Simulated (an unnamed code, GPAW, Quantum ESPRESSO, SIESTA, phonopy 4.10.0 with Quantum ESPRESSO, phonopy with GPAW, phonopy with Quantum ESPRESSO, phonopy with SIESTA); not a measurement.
# Li3TeI (Pm-3m): modes at Γ in several programs

Wanted: relaxed cell and Γ modes of Li3TeI (Pm-3m), from more than one program.

Calculated with Quantum ESPRESSO 7.5; DFT LDA, scalar-relativistic, plane waves, JTH PAW pseudopotentials (first level).

The structure was built from a prototype and need not be the compound's stable phase.

## Step 1: The starting structure

It takes space group Pm-3m (No. 221, cubic). The conventional cell has a = 5.643 Å, b = 5.643 Å, c = 5.643 Å, α = 90.00°, β = 90.00°, γ = 90.00°. I has 12 Li at 3.99 Å nearest. Nearest to Te lie 6 Li at 2.82 Å. Nearest to Li lie 2 Te at 2.82 Å. Farther neighbours and most contacts between anions are not listed.

## Step 2: A probe with smearing

A cheap run with smearing and empty bands tells whether the crystal has a gap, which sets the smearing width and the k meshes later on.

This step: DFT PBEsol, scalar-relativistic, plane waves, PAW; PAW set soft_1 (unnamed code).

input.yaml

```yaml
crystal:
  lattice:
    - [5.643, 0.0, 0.0]
    - [0.0, 5.643, 0.0]
    - [0.0, 0.0, 5.643]
  atoms:
    - { symbol: I, position: [0.0, 0.0, 0.0] }
    - { symbol: Te, position: [0.5, 0.5, 0.5] }
    - { symbol: Li, position: [0.5, 0.5, 0.0] }
    - { symbol: Li, position: [0.5, 0.0, 0.5] }
    - { symbol: Li, position: [0.0, 0.5, 0.5] }
kpoints:
  mp_grid: { grid: [4, 4, 4] }
hamiltonian:
  xc: pbesol
  pseudopotentials: { kind: paw, paw: { folder: soft_1 }, xc_functional: pbe }
scf:
  occupations: { method: gaussian, width: 0.1 }
output:
  forces: true
  stress: true
  eigenvalues: true
```

Run with:

```sh
> dft run input.yaml --threads 2 --pin off --max-ram 5120MiB --backend cpu --events-out ev --progress --plain --runs-dir out
```

Numbers of over 12 decimals in the logs are rounded to 6 here.

The program printed:

```text
Engine: dft, aarch64-unknown-linux-gnu
Pseudopotentials: kind: paw
Pseudopotential: I, paw, valence charge 17, recommended cutoff 420 eV (normal), soft_1/I.paw
Pseudopotential: Te, paw, valence charge 16, recommended cutoff 420 eV (normal), soft_1/Te.paw
Pseudopotential: Li, paw, valence charge 3, recommended cutoff 420 eV (normal), soft_1/Li.paw
Functional definition: PBEsol
  exchange = pbesol_x
  correlation = pbesol_c
Crystal: 5 atoms, lattice volume = 179.693 Å³
Basis set: ecut = 420 eV, 3431 PW (Γ), exchange–correlation on 80×80×80 points (8 copies of the dense FFT grid, shifted against one another)
Bands: 26, of which v1, the nominal top of the filled ones, is band 21 counted from 1 (20 counted from 0)
Symmetry: 48 space group operations
Space group: Pm-3m (ITA 221), of the structure as read, at distance tolerance 5.6e-5 Å
k-points: 10 of 64
[...]
Σ components = -14947.182543   (vs F -14947.182543, Δ=0.00e0)
--- Forces (eV/Å), atoms counted from 1 ---
  atom   1  I     -0.00000000     0.00000000     0.00000000
  atom   2  Te     0.00000000     0.00000000    -0.00000000
  atom   3  Li     0.00000000    -0.00000000    -0.00000000
  atom   4  Li     0.00000000    -0.00000000     0.00000000
  atom   5  Li     0.00000000     0.00000000    -0.00000000
  max |Σ_I F_I| component: 3.94e-29 eV/Å
--- Stress (GPa, compression-positive) ---
       -2.826203       0.000000       0.000000
        0.000000      -2.826203       0.000000
        0.000000       0.000000      -2.826203
  P = ⅓ Tr σ = -2.8262 GPa (-28.262 kbar)
--- Band table (eV; the first three rows and the last of 10) ---
  k-point 0: bands = [... 17 lower, -0.2462, 0.8230, 0.8230, 0.8230, 3.4909, 5.0909, 5.0909, 7.9558]
  k-point 1: bands = [... 17 lower, -0.1013, 0.4109, 0.6776, 0.6776, 4.2907, 5.3041, 5.6109, 6.8991]
  k-point 2: bands = [... 17 lower, 0.1765, 0.1765, 0.3963, 0.3963, 5.5958, 5.7290, 5.8120, 6.1298]
  k-point 9: bands = [... 17 lower, -0.0202, 0.0867, 0.0867, 0.0867, 5.6796, 5.6796, 5.6796, 7.3116]
[key lines of the parts left out:]
SCF converged after 8 iterations
Free energy (F): -14947.182543 eV
Fermi energy:    2.223762 eV
```

Run time: 1.4 s. Hardware: 2 threads of Arm Neoverse V2, shared host; peak memory 0.41 GiB.

Worked out from the results:

```
pressure          : -2.826 GPa
gap on the k-mesh : 2.541 eV
volume per atom   : 35.94 Å³
```

A gap of 2.5 eV opens on this mesh, so the crystal is taken as an insulator; the start stands at -2.8 GPa.

## Step 3: Relaxing the cell, Quantum ESPRESSO LDA

A level has its own equilibrium cell, which is sought here; levels that aren't relaxed below take the first one's cell. Plane waves with JTH PAW potentials: the basis doesn't move with the atoms and converges with the cutoff.

This step: DFT LDA, scalar-relativistic, plane waves, JTH PAW pseudopotentials (Quantum ESPRESSO 7.5).

relax.py

```python
import os
import numpy as np
from ase.io import read, write
from ase.calculators.espresso import Espresso, EspressoProfile
from ase.constraints import FixSymmetry
from ase.optimize import BFGS
from ase.filters import FrechetCellFilter

def calculator(label):
    return Espresso(profile=EspressoProfile(command='mpirun -n 2 pw.x -nk 2', pseudo_dir=os.path.abspath('pseudo')), directory=label,
                    pseudopotentials={'I': 'I.upf', 'Te': 'Te.upf', 'Li': 'Li.upf'}, kpts=(4, 4, 4),
                    input_data=dict(ecutwfc=68.0, ecutrho=340.0, occupations='smearing', smearing='gaussian', degauss=0.002, conv_thr=1e-10,
                                    mixing_beta=0.7, electron_maxstep=200, tprnfor=True, tstress=True))

atoms = read('POSCAR')
atoms.set_constraint(FixSymmetry(atoms, symprec=1e-3))
atoms.calc = calculator('relax')
opt = BFGS(FrechetCellFilter(atoms), trajectory='relax.traj')
if not opt.run(fmax=0.002, steps=80):
    raise RuntimeError('relaxation not converged')
print('cell', atoms.cell.cellpar().round(4), 'volume per atom', round(atoms.get_volume() / len(atoms), 4))
```

POSCAR

```
I  Te Li
 1.0000000000000000
     5.6429999999999998    0.0000000000000000    0.0000000000000000
     0.0000000000000000    5.6429999999999998    0.0000000000000000
     0.0000000000000000    0.0000000000000000    5.6429999999999998
 I   Te  Li 
   1   1   3
Direct
  0.0000000000000000  0.0000000000000000  0.0000000000000000
  0.5000000000000000  0.5000000000000000  0.5000000000000000
  0.5000000000000000  0.5000000000000000  0.0000000000000000
  0.5000000000000000  0.0000000000000000  0.5000000000000000
  0.0000000000000000  0.5000000000000000  0.5000000000000000
```

Run with:

```sh
> python relax.py
```

The program printed:

```text
[clock times left out]
Step          Energy          fmax
BFGS:    0   -10384.953975        0.751413
BFGS:    1   -10384.977975        0.739474
BFGS:    2   -10385.346853        0.478014
BFGS:    3   -10385.534449        0.132302
BFGS:    4   -10385.546869        0.026160
BFGS:    5   -10385.547353        0.001117
cell [ 5.132  5.132  5.132 90.    90.    90.   ] volume per atom 27.0321
```

Step by step:

| step | energy less that of the first step (eV) | volume (Å³) |
| --- | --- | --- |
| 1 | 0.0000 | 179.69 |
| 2 | -0.0240 | 178.54 |
| 3 | -0.3929 | 158.35 |
| 4 | -0.5805 | 140.44 |
| 5 | -0.5929 | 134.14 |
| 6 | -0.5934 | 135.16 |

```
conventional cell, symmetrised  before  after   change
                         a (Å)   5.643  5.132   -9.1 %
                         b (Å)   5.643  5.132   -9.1 %
                         c (Å)   5.643  5.132   -9.1 %
              volume (Å³/atom)   35.94  27.03  -24.8 %
```

The relaxed structure:

```cif
data_structure
_symmetry_space_group_name_H-M 'P 1'
_symmetry_Int_Tables_number 1
_cell_length_a 5.1320
_cell_length_b 5.1320
_cell_length_c 5.1320
_cell_angle_alpha 90.000
_cell_angle_beta 90.000
_cell_angle_gamma 90.000
_cell_volume 135.16
loop_
_atom_site_label
_atom_site_type_symbol
_atom_site_fract_x
_atom_site_fract_y
_atom_site_fract_z
_atom_site_occupancy
I1 I 0.00000 0.00000 0.00000 1
Te2 Te 0.50000 0.50000 0.50000 1
Li3 Li 0.50000 0.50000 0.00000 1
Li4 Li 0.50000 0.00000 0.50000 1
Li5 Li 0.00000 0.50000 0.50000 1
```

Worked out from the results:

* volume per atom: 27.03 Å³

The cutoff is raised for this step, since the stress converges more slowly than the forces and a low one would shrink the cell.

## Step 4: Displaced cells, Quantum ESPRESSO LDA (own cell)

At the zone centre all cells move alike, so single atoms of the unit cell are moved, by 0.01 Å along the few directions that symmetry leaves unlike.

forces.py

```python
import os
import numpy as np
from ase.io import read, write
from ase.calculators.espresso import Espresso, EspressoProfile
from glob import glob

def calculator(label):
    return Espresso(profile=EspressoProfile(command='mpirun -n 2 pw.x -nk 2', pseudo_dir=os.path.abspath('pseudo')), directory=label,
                    pseudopotentials={'I': 'I.upf', 'Te': 'Te.upf', 'Li': 'Li.upf'}, kpts=(4, 4, 4),
                    input_data=dict(ecutwfc=50.0, ecutrho=250.0, occupations='smearing', smearing='gaussian', degauss=0.002, conv_thr=1e-10,
                                    mixing_beta=0.7, electron_maxstep=200, tprnfor=True, tstress=False))

forces = []
for name in sorted(glob('POSCAR-*')):
    atoms = read(name, format='vasp')
    atoms.calc = calculator(name.replace('POSCAR', 'disp'))
    forces.append(atoms.get_forces())
    print(name, 'energy', round(atoms.get_potential_energy(), 6), 'eV  largest force', round(float(abs(forces[-1]).max()), 5), 'eV/A', flush=True)
np.save('forces.npy', np.array(forces))
```

POSCAR

```
I  Te Li
 1.0000000000000000
     5.1319629000000013    0.0000000000000000    0.0000000000000000
     0.0000000000000000    5.1319629000000013    0.0000000000000000
     0.0000000000000000    0.0000000000000000    5.1319629000000013
 I   Te  Li 
   1   1   3
Direct
  0.0000000000000000  0.0000000000000000  0.0000000000000000
  0.5000000000000000  0.5000000000000000  0.5000000000000000
  0.5000000000000000  0.5000000000000000  0.0000000000000000
  0.5000000000000000  0.0000000000000000  0.5000000000000000
  0.0000000000000000  0.5000000000000000  0.5000000000000000
```

displace.py

```python
import phonopy
from phonopy.interface.calculator import read_crystal_structure, write_supercells_with_displacements

cell, info = read_crystal_structure('POSCAR', interface_mode='vasp')
ph = phonopy.Phonopy(cell, supercell_matrix=[1, 1, 1], primitive_matrix='P')
ph.generate_displacements(distance=0.01)
write_supercells_with_displacements('vasp', ph.supercell, ph.supercells_with_displacements)
ph.save('phonopy_disp.yaml')
print(len(ph.supercells_with_displacements), 'displaced supercells of', len(ph.supercell), 'atoms')
```

Run with:

```sh
> python displace.py
> python forces.py
```

The program printed:

```text
POSCAR-001 energy -10385.534525 eV  largest force 0.00822 eV/A
POSCAR-002 energy -10385.534228 eV  largest force 0.06024 eV/A
POSCAR-003 energy -10385.534392 eV  largest force 0.04287 eV/A
```

The largest force components lie between 0.0082 and 0.060 eV/Å. The forces are taken at 50 Ry, well under the cutoff of the relaxation, so they carry a larger basis error.

## Step 5: From forces to phonons, Quantum ESPRESSO LDA (own cell)

Forces over shifts give the constants, symmetry fills in the rest, and the drift of the forces is removed so that the acoustic modes vanish at Γ.

phonons.py

```python
import numpy as np
import phonopy

ph = phonopy.load('phonopy_disp.yaml', produce_fc=False, is_nac=False)
f = np.load('forces.npy')
ph.forces = f - f.mean(axis=1, keepdims=True)
ph.produce_force_constants()
ph.symmetrize_force_constants()
ph.run_qpoints([[0, 0, 0]])
print('THz', np.round(ph.qpoints.frequencies[0], 3))
ph.set_irreps([0, 0, 0], degeneracy_tolerance=0.05)
ph.show_irreps()
```

Run with:

```sh
> python phonons.py
```

The program printed:

```text
THz [-4.592 -4.592 -4.592 -4.588 -4.588 -4.588 -0.    -0.     0.     1.603
  1.603  1.603 14.969 14.969 14.969]

-------------------------------
  Irreducible representations
-------------------------------
q-point: [0. 0. 0.]
Point group: m-3m
Point group at q-point: m-3m

Original rotation matrices:

     1         2         3         4         5         6
 --------  --------  --------  --------  --------  --------
  1  0  0  -1  0  0   0 -1  0   0  1  0  -1  0  0   1  0  0
  0  1  0   0 -1  0   1  0  0  -1  0  0   0 -1  0   0  1  0
  0  0  1   0  0 -1   0  0  1   0  0 -1   0  0  1   0  0 -1

     7         8         9        10        11        12
 --------  --------  --------  --------  --------  --------
  0  1  0   0 -1  0   1  0  0  -1  0  0   0 -1  0   0  1  0
 -1  0  0   1  0  0   0 -1  0   0  1  0  -1  0  0   1  0  0
  0  0  1   0  0 -1   0  0 -1   0  0  1   0  0 -1   0  0  1

    13        14        15        16        17        18
 --------  --------  --------  --------  --------  --------
 -1  0  0   1  0  0   0  1  0   0 -1  0   0  0  1   0  0 -1
  0  1  0   0 -1  0   1  0  0  -1  0  0   1  0  0  -1  0  0
  0  0 -1   0  0  1   0  0 -1   0  0  1   0  1  0   0 -1  0

    19        20        21        22        23        24
 --------  --------  --------  --------  --------  --------
  0  0  1   0  0 -1   0  0  1   0  0 -1   0  0  1   0  0 -1
  0 -1  0   0  1  0  -1  0  0   1  0  0   0  1  0   0 -1  0
  1  0  0  -1  0  0   0 -1  0   0  1  0  -1  0  0   1  0  0

    25        26        27        28        29        30
 --------  --------  --------  --------  --------  --------
  0  0 -1   0  0  1   0  0 -1   0  0  1   0  0 -1   0  0  1
  1  0  0  -1  0  0   0 -1  0   0  1  0  -1  0  0   1  0  0
  0 -1  0   0  1  0  -1  0  0   1  0  0   0  1  0   0 -1  0

    31        32        33        34        35        36
 --------  --------  --------  --------  --------  --------
  0  0 -1   0  0  1   0  1  0   0 -1  0   1  0  0  -1  0  0
[...]
37        38        39        40        41        42
 --------  --------  --------  --------  --------  --------
[...]
43        44        45        46        47        48
 --------  --------  --------  --------  --------  --------
[...]
Transformation matrix:

 1.000  0.000  0.000
 0.000  1.000  0.000
 0.000  0.000  1.000

Rotation matrices after transformation matrix:

     E         i        C4        S4       C4^2       sgh
 --------  --------  --------  --------  --------  --------
[...]
C4        S4       C4^2       sgh       C2        sgd
 --------  --------  --------  --------  --------  --------
[...]
C4^2       sgh       C2        sgd       C3        S6
 --------  --------  --------  --------  --------  --------
[...]
C2        sgd       C3        S6        C4        S4
 --------  --------  --------  --------  --------  --------
[...]
C3        S6        C2        sgd       C3        S6
 --------  --------  --------  --------  --------  --------
[...]
C4        S4        C3        S6        C4        S4
 --------  --------  --------  --------  --------  --------
[...]
0  1  0   0 -1  0   0  0  1   0  0 -1   0  0  1   0  0 -1
  1  0  0  -1  0  0   1  0  0  -1  0  0   0 -1  0   0  1  0

    C3        S6        C2        sgd       C3        S6
 --------  --------  --------  --------  --------  --------
  0 -1  0   0  1  0  -1  0  0   1  0  0   0 -1  0   0  1  0
  0  0  1   0  0 -1   0  0  1   0  0 -1   0  0 -1   0  0  1
 -1  0  0   1  0  0   0  1  0   0 -1  0   1  0  0  -1  0  0

    C2        sgd       C3        S6        C4        S4
 --------  --------  --------  --------  --------  --------
 -1  0  0   1  0  0   0  1  0   0 -1  0   1  0  0  -1  0  0
  0  0 -1   0  0  1   0  0 -1   0  0  1   0  0 -1   0  0  1
  0 -1  0   0  1  0  -1  0  0   1  0  0   0  1  0   0 -1  0

Character table:

  1 (  -4.592): Not found. Try adjusting tolerance value in IRREPS.
    ( 6,   0.0) ( 6, 180.0) ( 0,   0.0) ( 0,   0.0) ( 2, 180.0) ( 2,   0.0)
    ( 0,   0.0) ( 0,   0.0) ( 2, 180.0) ( 2,   0.0) ( 0,   0.0) ( 0,   0.0)
    ( 2, 180.0) ( 2,   0.0) ( 0,   0.0) ( 0,   0.0) ( 0,   0.0) ( 0,   0.0)
    ( 0,   0.0) ( 0,   0.0) ( 0,   0.0) ( 0,   0.0) ( 0,   0.0) ( 0,   0.0)
    ( 0,   0.0) ( 0,   0.0) ( 0,   0.0) ( 0,   0.0) ( 0,   0.0) ( 0,   0.0)
    ( 0,   0.0) ( 0,   0.0) ( 0,   0.0) ( 0,   0.0) ( 0,   0.0) ( 0,   0.0)
    ( 0,   0.0) ( 0,   0.0) ( 0,   0.0) ( 0,   0.0) ( 0,   0.0) ( 0,   0.0)
    ( 0,   0.0) ( 0,   0.0) ( 0,   0.0) ( 0,   0.0) ( 0,   0.0) ( 0,   0.0)

  7 (  -0.000): T1u
    ( 3,   0.0) ( 3, 180.0) ( 1,   0.0) ( 1, 180.0) ( 1, 180.0) ( 1,   0.0)
    ( 1,   0.0) ( 1, 180.0) ( 1, 180.0) ( 1,   0.0) ( 1, 180.0) ( 1,   0.0)
    ( 1, 180.0) ( 1,   0.0) ( 1, 180.0) ( 1,   0.0) ( 0,   0.0) ( 0,   0.0)
    ( 1, 180.0) ( 1,   0.0) ( 0,   0.0) ( 0,   0.0) ( 1,   0.0) ( 1, 180.0)
    ( 0,   0.0) ( 0,   0.0) ( 1, 180.0) ( 1,   0.0) ( 0,   0.0) ( 0,   0.0)
    ( 1,   0.0) ( 1, 180.0) ( 0,   0.0) ( 0,   0.0) ( 1,   0.0) ( 1, 180.0)
    ( 0,   0.0) ( 0,   0.0) ( 1, 180.0) ( 1,   0.0) ( 0,   0.0) ( 0,   0.0)
    ( 1, 180.0) ( 1,   0.0) ( 0,   0.0) ( 0,   0.0) ( 1,   0.0) ( 1, 180.0)

 10 (   1.603): T1u
[...]
13 (  14.969): T1u
    ( 3,   0.0) ( 3, 180.0) ( 1,   0.0) ( 1, 180.0) ( 1, 180.0) ( 1,   0.0)
    ( 1,   0.0) ( 1, 180.0) ( 1, 180.0) ( 1,   0.0) ( 1, 180.0) ( 1,   0.0)
    ( 1, 180.0) ( 1,   0.0) ( 1, 180.0) ( 1,   0.0) ( 0,   0.0) ( 0,   0.0)
    ( 1, 180.0) ( 1,   0.0) ( 0,   0.0) ( 0,   0.0) ( 1,   0.0) ( 1, 180.0)
    ( 0,   0.0) ( 0,   0.0) ( 1, 180.0) ( 1,   0.0) ( 0,   0.0) ( 0,   0.0)
    ( 1,   0.0) ( 1, 180.0) ( 0,   0.0) ( 0,   0.0) ( 1,   0.0) ( 1, 180.0)
    ( 0,   0.0) ( 0,   0.0) ( 1, 180.0) ( 1,   0.0) ( 0,   0.0) ( 0,   0.0)
    ( 1, 180.0) ( 1,   0.0) ( 0,   0.0) ( 0,   0.0) ( 1,   0.0) ( 1, 180.0)
```

Worked out from the results:

| Quantity | Value |
| --- | --- |
| highest optical zone-centre mode (no LO-TO term) | 499.3 cm⁻¹ |
| lowest optical zone-centre mode | -153.2 cm⁻¹ |

No LO-TO term; unit eigenvectors of the mass-weighted matrix. Modes at Γ, with each element's share of the kinetic energy (negative means imaginary):

```csv
mode,frequency (cm⁻¹),I %,Te %,Li %
1,-153.2,0,0,100
2,-153.2,0,0,100
3,-153.2,0,0,100
4,-153.0,5,1,94
5,-153.0,5,1,94
6,-153.0,5,1,94
7,0.0,46,46,8
8,0.0,46,46,8
9,0.0,46,46,8
10,53.5,49,48,3
11,53.5,49,48,3
12,53.5,49,48,3
13,499.3,0,5,95
14,499.3,0,5,95
15,499.3,0,5,95
```

Displacements in mode 1 (-153.2 cm⁻¹), the largest set to 1:
```
I1   0.00  0.00  0.00
Te2  0.00  0.00  0.00
Li3 -1.00 -0.31  0.00
Li4  1.00  0.00 -0.13
Li5  0.00  0.31  0.13
```

Displacements in mode 10 (53.5 cm⁻¹), the largest set to 1:
```
I1   1.00  0.00  0.00
Te2 -0.99  0.00  0.00
Li3  0.43  0.00  0.00
Li4  0.43  0.00  0.00
Li5 -0.92  0.00  0.00
```

The lowest optical mode at Γ is imaginary, 153i cm⁻¹.

## Step 6: Relaxing the cell, GPAW LDA

A level has its own equilibrium cell, which is sought here; levels that aren't relaxed below take the first one's cell. Plane waves don't move with the atoms and converge with the cutoff; the PAW setups add fixed atomic parts.

This step: DFT LDA, scalar-relativistic, plane waves, GPAW PAW setups (GPAW 26.7.0).

relax.py

```python
import os
import numpy as np
from ase.io import read, write
from gpaw import GPAW, PW, FermiDirac
from ase.constraints import FixSymmetry
from ase.optimize import BFGS
from ase.filters import FrechetCellFilter

def calculator(label):
    return GPAW(mode=PW(850), xc='LDA', kpts={'size': (4, 4, 4), 'gamma': True}, occupations=FermiDirac(0.01),
                convergence={'forces': 1e-4, 'density': 1e-7}, maxiter=200, txt=label + '.txt')

atoms = read('POSCAR')
atoms.set_constraint(FixSymmetry(atoms, symprec=1e-3))
atoms.calc = calculator('relax')
opt = BFGS(FrechetCellFilter(atoms), trajectory='relax.traj')
if not opt.run(fmax=0.002, steps=80):
    raise RuntimeError('relaxation not converged')
print('cell', atoms.cell.cellpar().round(4), 'volume per atom', round(atoms.get_volume() / len(atoms), 4))
```

POSCAR is that of step 4.

Run with:

```sh
> mpirun -n 2 gpaw python relax.py
```

The program printed:

```text
[clock times left out]
Step          Energy          fmax
BFGS:    0      -16.659037        0.020578
BFGS:    1      -16.659055        0.019935
BFGS:    2      -16.659330        0.000144
cell [ 5.1416  5.1416  5.1416 90.     90.     90.    ] volume per atom 27.185
cell [ 5.1416  5.1416  5.1416 90.     90.     90.    ] volume per atom 27.185
```

Step by step:

```csv
step,energy less that of the first step (eV),volume (Å³)
1,0.0000,135.16
2,0.0000,135.18
3,-0.0003,135.92
```

```csv
"conventional cell, symmetrised",before,after,change
a (Å),5.132,5.142,+0.2 %
b (Å),5.132,5.142,+0.2 %
c (Å),5.132,5.142,+0.2 %
volume (Å³/atom),27.03,27.18,+0.6 %
```

Final coordinates:

```cif
data_structure
_symmetry_space_group_name_H-M 'P 1'
_symmetry_Int_Tables_number 1
_cell_length_a 5.1416
_cell_length_b 5.1416
_cell_length_c 5.1416
_cell_angle_alpha 90.000
_cell_angle_beta 90.000
_cell_angle_gamma 90.000
_cell_volume 135.92
loop_
_atom_site_label
_atom_site_type_symbol
_atom_site_fract_x
_atom_site_fract_y
_atom_site_fract_z
_atom_site_occupancy
I1 I 0.00000 0.00000 0.00000 1
Te2 Te 0.50000 0.50000 0.50000 1
Li3 Li 0.50000 0.50000 0.00000 1
Li4 Li 0.50000 0.00000 0.50000 1
Li5 Li 0.00000 0.50000 0.50000 1
```

Numbers from this step:

| Item | Value |
| --- | --- |
| volume per atom | 27.18 Å³ |

Its volume is 0.6 % above that of the first level. The cutoff is raised for this step, since the stress converges more slowly than the forces and a low one would shrink the cell.

[end of part 1 of 3]

[Host names and launcher messages were left out of these logs when they were recorded.]

[Logs are printed without paths, hosts, clocks, repeated set-up lines and the standing remarks that a program may print on its own settings, such as how far it seeks lower states.]

[Hosts, paths, dates, database ids (printed as entryN), source tags and the programs' standing remarks are cut or masked in the printed files.]
